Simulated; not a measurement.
## Simulated STM of Pb(111)-c(4x2)-Ce surface alloy

What would an STM show on Pb(111)-c(4x2)-Ce surface alloy at several biases?

Main program and level: unnamed code; plane-wave DFT, LDA, built-in PAW, in the first sound run; inputs show where later runs differ.

This is a report of a sequence of runs, with most program output left out.

**1. Set-up**

The cell holds 16 atoms: 15 Pb and 1 Ce. Its edges and angles: a = 7.000 Å, b = 6.062 Å, c = 26.802 Å, α = 90.0°, β = 90.0°, γ = 90.0°. Vacuum lies along c.

**2. Relaxing the slab**

The structure is relaxed first, because levels and dipoles at a surface follow the positions of the outer atoms.

The input, input.yaml:

```yaml
crystal:
  lattice:
    - [7.0003571337, 0.0, 0.0]
    - [0.0, 6.0624871134, 0.0]
    - [0.0, 0.0, 26.8016514975]
  atoms:
    - { symbol: Pb, position: [0.0, 0.0, 0.3171446357] }
    - { symbol: Pb, position: [0.25, 0.5, 0.3171446357] }
    - { symbol: Pb, position: [0.5, 0.0, 0.3171446357] }
    - { symbol: Pb, position: [0.75, 0.5, 0.3171446357] }
    - { symbol: Pb, position: [0.0, 0.66666667, 0.4237755212] }
    - { symbol: Pb, position: [0.25, 0.16666667, 0.4237755212] }
    - { symbol: Pb, position: [0.5, 0.66666667, 0.4237755212] }
    - { symbol: Pb, position: [0.75, 0.16666667, 0.4237755212] }
    - { symbol: Pb, position: [0.0, 0.33333333, 0.5304064067] }
    - { symbol: Pb, position: [0.25, 0.83333333, 0.5304064067] }
    - { symbol: Pb, position: [0.5, 0.33333333, 0.5304064067] }
    - { symbol: Pb, position: [0.75, 0.83333333, 0.5304064067] }
    - { symbol: Pb, position: [0.0, 0.0, 0.6370372922] }
    - { symbol: Pb, position: [0.25, 0.5, 0.6370372922] }
    - { symbol: Pb, position: [0.5, 0.0, 0.6370372922] }
    - { symbol: Ce, position: [0.75, 0.5, 0.6828553643] }
kpoints:
  mp_grid: { grid: [4, 5, 1] }
hamiltonian:
  xc: lda
scf:
  occupations: { method: fermi_dirac, width: 0.1 }
  convergence: { dr2_threshold: 1.0e-08 }
efield:
  axis: 3
  dipole_correction: true
  ramp_position: 0.97
  ramp_width: 0.06
relax:
  f_tol: 0.015
  max_steps: 90
  constraints: [{ sites: [0, 1, 2, 3, 4, 5, 6, 7] }]
output:
  write_potential: true
  write_density: true
  volumetric_format: npy
```

Launch:

```console
$ dft run input.yaml --threads 4 --pin off --max-ram 6144MiB --backend cpu --events-out ev --progress --plain --runs-dir out
```

Wall time 8 min (4 threads of AMD EPYC 7B13 (Zen 3), shared host); peak memory 3.3 GiB; 31 min of CPU time.

This run has no spin polarisation, although Ce can carry a moment.

Step by step:

```
step  energy less that of the first step (eV)  largest force component (eV/Å)
   1                                   0.0000                          1.5858
   2                                  -0.3375                          1.5219
   3                                  -0.6660                          1.4360
   4                                  -0.9648                          1.3059
   5                                  -1.2208                          1.1056
   6                                  -1.4180                          0.8231
   7                                  -1.5538                          0.6918
   8                                  -1.6524                          0.2648
   9                                  -1.6955                          0.0927
  10                                  -1.7036                          0.0541
  11                                  -1.7063                          0.0160
  12                                  -1.7065                          0.0034
```

Forces are held to the 2 operations that the run works with; a distortion that breaks them can't arise in this run.

The atoms that moved most (Å):

```
atom      dx      dy      dz  length
Ce16   0.000  -0.004  -1.625   1.625
Pb13  -0.049  -0.005  -0.172   0.179
Pb15   0.049  -0.005  -0.172   0.179
Pb14   0.000   0.028  -0.150   0.153
Pb12   0.000   0.114  -0.046   0.123
 Pb9   0.048  -0.051  -0.079   0.106
Pb11  -0.048  -0.051  -0.079   0.106
Pb10   0.000  -0.035   0.080   0.088
```

Final coordinates:

```cif
data_structure
_symmetry_space_group_name_H-M 'P 1'
_symmetry_Int_Tables_number 1
_cell_length_a 7.0004
_cell_length_b 6.0625
_cell_length_c 26.8017
_cell_angle_alpha 90.000
_cell_angle_beta 90.000
_cell_angle_gamma 90.000
_cell_volume 1137.45
loop_
_atom_site_label
_atom_site_type_symbol
_atom_site_fract_x
_atom_site_fract_y
_atom_site_fract_z
_atom_site_occupancy
Pb1 Pb 0.00000 0.00000 0.31714 1
Pb2 Pb 0.25000 0.50000 0.31714 1
Pb3 Pb 0.50000 0.00000 0.31714 1
Pb4 Pb 0.75000 0.50000 0.31714 1
Pb5 Pb 0.00000 0.66667 0.42378 1
Pb6 Pb 0.25000 0.16667 0.42378 1
Pb7 Pb 0.50000 0.66667 0.42378 1
Pb8 Pb 0.75000 0.16667 0.42378 1
Pb9 Pb 0.00687 0.32486 0.52746 1
Pb10 Pb 0.25000 0.82754 0.53340 1
Pb11 Pb 0.49313 0.32486 0.52746 1
Pb12 Pb 0.75000 0.85219 0.52868 1
Pb13 Pb 0.99298 0.99916 0.63063 1
Pb14 Pb 0.25000 0.50464 0.63144 1
Pb15 Pb 0.50702 0.99916 0.63063 1
Ce16 Ce 0.75000 0.49938 0.62222 1
```

Numbers from this step:

| Property | Result |
| --- | --- |
| energy at zero smearing | -180430.7437 eV |
| work function, upper face | 3.736 eV |
| work function, lower face | 4.084 eV |
| dipole along the normal | 0.08158 e·Å |
| step between the vacuum levels | -0.3478 eV |

The relaxation took 12 steps and lowered the energy by 1.7 eV; the largest force on the free atoms ends at 0.0034 eV/Å.

The work function of the upper face is 3.74 eV.

**3. Band densities for the images**

This step: plane-wave DFT, LDA, built-in PAW; Tersoff-Hamann images.

In the Tersoff-Hamann model the current follows the density of the states between the Fermi level and the bias, at the tip's place. That density is a faint tail, so the mesh is dense, empty bands are added and converged tightly, and narrow windows give the spectrum.

The input, input.yaml:

```yaml
crystal:
  lattice:
    - [7.0003571337, 0.0, 0.0]
    - [0.0, 6.0624871134, 0.0]
    - [0.0, 0.0, 26.8016514975]
  atoms:
    - { symbol: Pb, position: [0.0, 0.0, 0.3171446357] }
    - { symbol: Pb, position: [0.25, 0.5, 0.3171446357] }
    - { symbol: Pb, position: [0.5, 0.0, 0.3171446357] }
    - { symbol: Pb, position: [0.75, 0.5, 0.3171446357] }
    - { symbol: Pb, position: [0.0, 0.66666667, 0.4237755212] }
    - { symbol: Pb, position: [0.25, 0.16666667, 0.4237755212] }
    - { symbol: Pb, position: [0.5, 0.66666667, 0.4237755212] }
    - { symbol: Pb, position: [0.75, 0.16666667, 0.4237755212] }
    - { symbol: Pb, position: [0.0068658759, 0.3248558015, 0.5274575123] }
    - { symbol: Pb, position: [0.25, 0.8275371279, 0.5333970308] }
    - { symbol: Pb, position: [0.4931341241, 0.3248558015, 0.5274575123] }
    - { symbol: Pb, position: [0.75, 0.852186827, 0.5286821534] }
    - { symbol: Pb, position: [-0.0070177399, -0.0008379099, 0.6306347522] }
    - { symbol: Pb, position: [0.25, 0.504636621, 0.6314431472] }
    - { symbol: Pb, position: [0.5070177399, -0.0008379099, 0.6306347522] }
    - { symbol: Ce, position: [0.75, 0.4993803321, 0.6222239702] }
kpoints:
  mp_grid: { grid: [10, 10, 1] }
hamiltonian:
  xc: lda
scf:
  occupations: { method: fermi_dirac, width: 0.05 }
  convergence: { dr2_threshold: 1.0e-09 }
  n_extra_bands: 31
efield:
  axis: 3
  dipole_correction: true
  ramp_position: 0.97
  ramp_width: 0.06
output:
  band_densities:
    - { e_range: [-0.2, 0] }
    - { e_range: [-0.7, 0] }
    - { e_range: [-1.5, 0] }
    - { e_range: [0, 0.2] }
    - { e_range: [0, 0.7] }
    - { e_range: [0, 1.5] }
    - { e_range: [-2.0, -1.8] }
    - { e_range: [-1.8, -1.6] }
    - { e_range: [-1.6, -1.4] }
    - { e_range: [-1.4, -1.2] }
    - { e_range: [-1.2, -1.0] }
    - { e_range: [-1.0, -0.8] }
    - { e_range: [-0.8, -0.6] }
    - { e_range: [-0.6, -0.4] }
    - { e_range: [-0.4, -0.2] }
    - { e_range: [0.2, 0.4] }
    - { e_range: [0.4, 0.6] }
    - { e_range: [0.6, 0.8] }
    - { e_range: [0.8, 1.0] }
    - { e_range: [1.0, 1.2] }
    - { e_range: [1.2, 1.4] }
    - { e_range: [1.4, 1.6] }
    - { e_range: [1.6, 1.8] }
    - { e_range: [1.8, 2.0] }
  band_residual_tolerance: 0.0001
  dos: { projected: true, e_range: [-5, 4] }
  write_potential: true
  write_density: true
  volumetric_format: npy
```

The job ended after 5.6 min (4 threads; peak memory 5.2 GiB).

Numbers from this step:

| Quantity | Value |
| --- | --- |
| energy at zero smearing | -180430.6775 eV |
| work function, upper face | 3.719 eV |
| work function, lower face | 4.085 eV |
| dipole along the normal | 0.08590 e·Å |
| decay constant at -0.2 V | 1.100 Å⁻¹ |
| decay constant at -0.7 V | 1.131 Å⁻¹ |
| decay constant at -1.5 V | 1.130 Å⁻¹ |
| decay constant at +0.2 V | 1.035 Å⁻¹ |
| decay constant at +0.7 V | 0.9671 Å⁻¹ |
| decay constant at +1.5 V | 0.8613 Å⁻¹ |
| step between the vacuum levels | -0.3663 eV |

Tip height over the top atom over a1 and a2. Constant current at the density 2.725e-04 e/Å^3, sample bias +0.2 V.

Ten even steps from '0' (2.02 Å) to '9' (2.74 Å):
```
776554445567777776667777
776654445667777777777777
776554445567778777777787
766544444566777888888877
665444344456677888888877
655444444455667888888876
555444444455567888988876
555555555555567889998876
666666666666667889998876
666666666666677899999877
666677777666677899999877
766666666666777899999877
666666666666677889998877
665555555556667788888776
655444444455667778887776
544322222344566777777766
543210001234566677777666
543210001234566776667766
654210001245667766666776
654321112345677766666777
765432223456777766666777
766543334566777766666777
776554445567777776667777
```
Columns: a1 from 0 to 0.958; rows upwards: a2 from 0 to 0.978.

Tip height over the top atom over a1 and a2. Constant current at the density 1.301e-05 e/Å^3, sample bias +0.2 V.

Ten even steps from '_' (3.66 Å) to '@' (4.16 Å):
```
####**++==========++**####%%%%@@@@@@@@@@@@@@%%%%
%%##**++++======++++**##%%%%@@@@@@@@@@@@@@@@@@%%
%%##****++++++++++****##%%%%@@@@@@@@@@@@@@@@@@%%
%%##****++++++++++****##%%%%@@@@@@@@@@@@@@@@@@%%
%%##****++++++++++****##%%%%@@@@@@@@@@@@@@@@@@%%
####****++++++++++****####%%%%@@@@@@@@@@@@@@%%%%
####****++++++++++****####%%%%@@@@@@@@@@@@@@%%%%
##********++++++********####%%%%@@@@@@@@@@%%%%##
##******++++++++++******####%%%%%%@@@@@@%%%%%%##
********++++++++++********####%%%%%%@@%%%%%%####
******++++++++++++++******####%%%%%%%%%%%%%%####
****++++++++==++++++++******####%%%%%%%%%%####**
**++++==============++++****######%%%%%%######**
++++====----------====++++****######%%######****
++====--::::::::::--====++****##############****
++==--::..........::--==++****##############****
++==--::..______..::--==++****##############****
++==--::..______..::--==++**######%%%%%%######**
++==--::..______..::--==++**####%%%%%%%%%%####**
**++==--::......::--==++**####%%%%%%%%%%%%%%####
****==--::::..::::--==****##%%%%%%%%%%%%%%%%%%##
##**++==----::----==++**####%%%%@@@@@@@@@@%%%%##
####**++==------==++**####%%%%@@@@@@@@@@@@@@%%%%
```
Columns: a1 from 0 to 0.958; rows upwards: a2 from 0 to 0.978.

Tip height over the top atom over a1 and a2. Constant current at the density 3.078e-05 e/Å^3, sample bias -0.7 V.

Values in Å, 12 rows by 16 columns, each cell a mean:
```
3.99 3.95 3.89 3.85 3.84 3.86 3.92 3.96 4.00 4.01 4.01 4.01 4.00 4.01 4.01 4.01
3.99 3.96 3.92 3.89 3.88 3.90 3.94 3.97 4.00 4.01 4.01 4.00 4.00 4.00 4.01 4.01
4.01 4.00 3.98 3.96 3.96 3.97 3.99 4.00 4.01 4.00 3.99 3.98 3.98 3.98 4.00 4.01
4.03 4.04 4.05 4.05 4.05 4.05 4.05 4.04 4.02 4.00 3.96 3.94 3.93 3.95 3.98 4.00
4.05 4.08 4.11 4.12 4.12 4.11 4.10 4.07 4.03 3.99 3.93 3.89 3.88 3.90 3.95 4.00
4.06 4.10 4.13 4.15 4.15 4.14 4.12 4.09 4.04 3.98 3.91 3.86 3.84 3.87 3.94 4.00
4.06 4.09 4.12 4.13 4.14 4.13 4.11 4.09 4.04 3.98 3.91 3.87 3.85 3.88 3.94 4.00
4.05 4.07 4.08 4.08 4.08 4.08 4.08 4.06 4.03 4.00 3.94 3.91 3.89 3.91 3.96 4.01
4.03 4.03 4.02 4.00 4.00 4.01 4.02 4.03 4.03 4.01 3.98 3.96 3.95 3.96 3.99 4.01
4.01 3.99 3.95 3.93 3.92 3.93 3.97 4.00 4.02 4.02 4.00 3.99 3.98 3.99 4.01 4.02
4.00 3.97 3.91 3.87 3.86 3.88 3.93 3.98 4.01 4.02 4.01 4.00 4.00 4.01 4.02 4.02
3.99 3.95 3.89 3.85 3.83 3.86 3.92 3.96 4.00 4.01 4.01 4.01 4.01 4.01 4.01 4.01
```
Columns: a1 from 0 to 0.958; rows upwards: a2 from 0 to 0.978.

Tip height over the top atom over a1 and a2. Constant current at the density 8.131e-05 e/Å^3, sample bias -1.5 V.

Ten even steps from '0' (3.72 Å) to '9' (4.10 Å):
```
988776667788999988888999
988776667788999988888999
888776667788888888888888
888777777788888887778888
888777777788888777777788
888887778888877666666677
788888888888776655455667
778888988887765543334556
778899999887765432223456
678999999987654321112345
678999999987654210001245
678999999987654210001245
678899999887654210001245
678889998887654321112345
677888888877655432223455
677778887777665543334556
777777777777766555455566
777776667777777666666677
877766666777887777677778
887766666778888877777888
887766666778888888888888
888766666788899888888899
988766666788999988888999
```
Columns: a1 from 0 to 0.958; rows upwards: a2 from 0 to 0.978.

Density over a1 and a2. Constant height 4 Å over the top atom, sample bias -0.7 V.

Values in units of 1e-5 e/Å³, 12 rows by 16 columns, each cell a mean:
```
3.0 2.7 2.4 2.2 2.1 2.2 2.5 2.8 3.1 3.2 3.2 3.1 3.1 3.1 3.2 3.1
3.0 2.8 2.6 2.4 2.4 2.5 2.7 2.9 3.1 3.1 3.1 3.1 3.1 3.1 3.1 3.1
3.1 3.1 2.9 2.8 2.8 2.9 3.0 3.1 3.1 3.1 3.0 2.9 2.9 3.0 3.1 3.1
3.3 3.4 3.4 3.4 3.4 3.4 3.4 3.4 3.2 3.1 2.8 2.7 2.7 2.7 2.9 3.1
3.4 3.7 3.9 4.0 4.1 4.0 3.9 3.6 3.3 3.0 2.6 2.4 2.4 2.5 2.8 3.1
3.5 3.9 4.2 4.3 4.4 4.3 4.1 3.8 3.3 3.0 2.5 2.3 2.2 2.3 2.7 3.1
3.5 3.8 4.1 4.2 4.2 4.2 4.0 3.8 3.3 3.0 2.6 2.3 2.3 2.4 2.7 3.1
3.4 3.6 3.7 3.7 3.7 3.7 3.7 3.6 3.3 3.1 2.7 2.5 2.5 2.6 2.8 3.1
3.3 3.3 3.2 3.1 3.1 3.1 3.2 3.3 3.3 3.1 2.9 2.8 2.7 2.8 3.0 3.2
3.2 3.0 2.8 2.6 2.6 2.6 2.9 3.1 3.2 3.2 3.1 3.0 3.0 3.0 3.2 3.2
3.1 2.8 2.5 2.3 2.2 2.3 2.6 2.9 3.1 3.2 3.2 3.1 3.1 3.1 3.2 3.2
3.0 2.7 2.4 2.2 2.1 2.2 2.5 2.8 3.1 3.2 3.2 3.1 3.1 3.1 3.2 3.2
```
Columns: a1 from 0 to 0.958; rows upwards: a2 from 0 to 0.978.

Local density of states 4 A over the top atom against energy, zero at the Fermi level; values in e/(Å³ eV):

```
energy (eV)  mean over the cell  over Ce (atom 16)  over Pb (atom 13)
      -1.90              1.3e-5             8.0e-6             1.5e-5
      -1.70              1.1e-5             1.0e-5             9.0e-6
      -1.50              2.2e-5             1.8e-5             2.3e-5
      -1.30              4.3e-5             2.5e-5             4.8e-5
      -1.10              8.8e-5             4.6e-5             1.2e-4
      -0.90              8.6e-5             2.5e-5             1.2e-4
      -0.70              5.3e-5             2.8e-5             4.8e-5
      -0.50              5.0e-5             3.2e-5             4.8e-5
      -0.30              3.0e-5             2.0e-5             3.4e-5
      -0.10              4.2e-5             4.1e-5             4.6e-5
       0.10              6.5e-5             7.8e-5             7.1e-5
       0.30              1.3e-4             2.1e-4             1.0e-4
       0.50              1.9e-4             3.4e-4             1.5e-4
       0.70              2.9e-4             4.6e-4             2.3e-4
       0.90              5.0e-4             7.2e-4             4.5e-4
       1.10              4.6e-4             6.7e-4             4.0e-4
       1.30              5.3e-4             9.6e-4             4.1e-4
       1.50              4.4e-4             9.9e-4             2.9e-4
       1.70              3.5e-4             7.5e-4             2.5e-4
       1.90              5.8e-4            0.00118             4.7e-4
```

States from -0.2 to 0 eV. Table of planar mean of the window's density by height over the top atom:

```
height over the top atom (Å)  planar mean of the window's density (e/Å³)
                        1.50                                     0.00146
                        1.75                                      9.3e-4
                        2.00                                      5.8e-4
                        2.25                                      3.5e-4
                        2.50                                      2.1e-4
                        2.75                                      1.3e-4
                        3.00                                      7.4e-5
                        3.25                                      4.3e-5
                        3.50                                      2.5e-5
                        3.75                                      1.5e-5
                        4.00                                      8.4e-6
                        4.25                                      4.8e-6
                        4.50                                      2.8e-6
                        4.75                                      1.6e-6
                        5.00                                      9.1e-7
                        5.25                                      5.2e-7
                        5.50                                      3.0e-7
                        5.75                                      1.7e-7
                        6.00                                      9.7e-8
                        6.25                                      5.6e-8
                        6.50                                      3.2e-8
                        6.75                                      1.8e-8
                        7.00                                      1.0e-8
                        7.25                                      6.0e-9
```

Projected DOS per atom over height of the atomic layer and energy from the Fermi level. Layers: Pb4 Pb4 Pb4 CePb3 from below.

Ten even steps from '0' (0.0 states/eV) to '9' (7.4 states/eV), each cell a mean:
```
0100
1101
1101
1001
1001
0001
1001
0003
0009
0001
0001
0001
0001
0000
0110
0110
0000
0000
0000
0000
0000
0000
```
Columns: height of the atomic layer (Å) from 8.5 to 16.9; rows upwards: energy from the Fermi level (eV) from -4.97 to 3.36.

Band density in the ca plane at fractional y = 0.499, with atoms of Pb and Ce within 0.2 Å of it.

Ten steps, logarithmic in the rise over the least value, from '0' (0.00 Å⁻³) to '9' (0.67 Å⁻³), each cell a mean:
```
00000000000000000000111111211000000000000000
01111000000000000001111223321000000000000000
00000111000000000001112245531000000000000000
10111011000000000001112368852100000000000000
10111011000000000001112479963100000000000000
10111011000000000001112368852100000000000000
00000111000000000001112245531000000000000000
01111000000000000001111223321000000000000000
00000000000000000000111111211000000000000000
00110000000000000000011111111000000000000000
01111000000000000000000111111000000000000000
01111100000000000000000111111000000000000000
00010000000000000000000000100000000000000000
00111000000000000000000001110000000000000000
00111000000000000000000001110000000000000000
00010000000000000000000000100000000000000000
01111100000000000000000111111000000000000000
01111000000000000000000111111000000000000000
00110000000000000000011111111000000000000000
```
Columns run along c (16.0 Å, from fractional 0.28 to 0.88 of the cell), rows up along a (7.0 Å). Atoms in or near the plane, at fractional coordinates: Pb at (0.32, 0.25), Pb at (0.32, 0.75), Pb at (0.63, 0.25), Ce at (0.62, 0.75).

Band density in the ca plane at fractional y = 0.499, with atoms of Pb and Ce within 0.2 Å of it.

Values in units of 1e-1 Å⁻³, 10 rows by 16 columns, each cell a mean:
```
0.1 0.1 0.1 0.1 0.1 0.1 0.1 0.2 0.2 0.4 0.1 0.0 0.0 0.0 0.0 0.0
0.2 0.1 0.2 0.1 0.1 0.1 0.1 0.2 0.7 2.4 0.2 0.0 0.0 0.0 0.0 0.0
0.2 0.2 0.2 0.1 0.1 0.0 0.1 0.2 1.2 6.8 0.5 0.0 0.0 0.0 0.0 0.0
0.2 0.1 0.2 0.1 0.1 0.1 0.1 0.2 0.5 1.2 0.2 0.0 0.0 0.0 0.0 0.0
0.1 0.1 0.1 0.1 0.1 0.1 0.1 0.2 0.2 0.3 0.1 0.0 0.0 0.0 0.0 0.0
0.1 0.1 0.1 0.1 0.1 0.1 0.1 0.1 0.2 0.3 0.2 0.0 0.0 0.0 0.0 0.0
0.1 0.1 0.1 0.1 0.1 0.1 0.1 0.1 0.2 0.2 0.2 0.1 0.0 0.0 0.0 0.0
0.1 0.2 0.2 0.1 0.1 0.0 0.1 0.1 0.2 0.3 0.2 0.1 0.0 0.0 0.0 0.0
0.1 0.1 0.1 0.1 0.1 0.1 0.1 0.1 0.2 0.2 0.2 0.1 0.0 0.0 0.0 0.0
0.1 0.1 0.1 0.1 0.1 0.1 0.1 0.1 0.2 0.3 0.2 0.0 0.0 0.0 0.0 0.0
```
Columns run along c (16.0 Å, from fractional 0.28 to 0.88 of the cell), rows up along a (7.0 Å). Atoms in or near the plane, at fractional coordinates: Pb at (0.32, 0.25), Pb at (0.32, 0.75), Pb at (0.63, 0.25), Ce at (0.62, 0.75).

(Part 1 of 2 ends here.)

[Logs are printed without paths, hosts, clocks, repeated set-up lines and the standing remarks that a program may print on its own settings, such as how far it seeks lower states.]

[Hosts, paths, dates, database ids (printed as entryN), source tags and the programs' standing remarks are cut or masked in the printed files.]
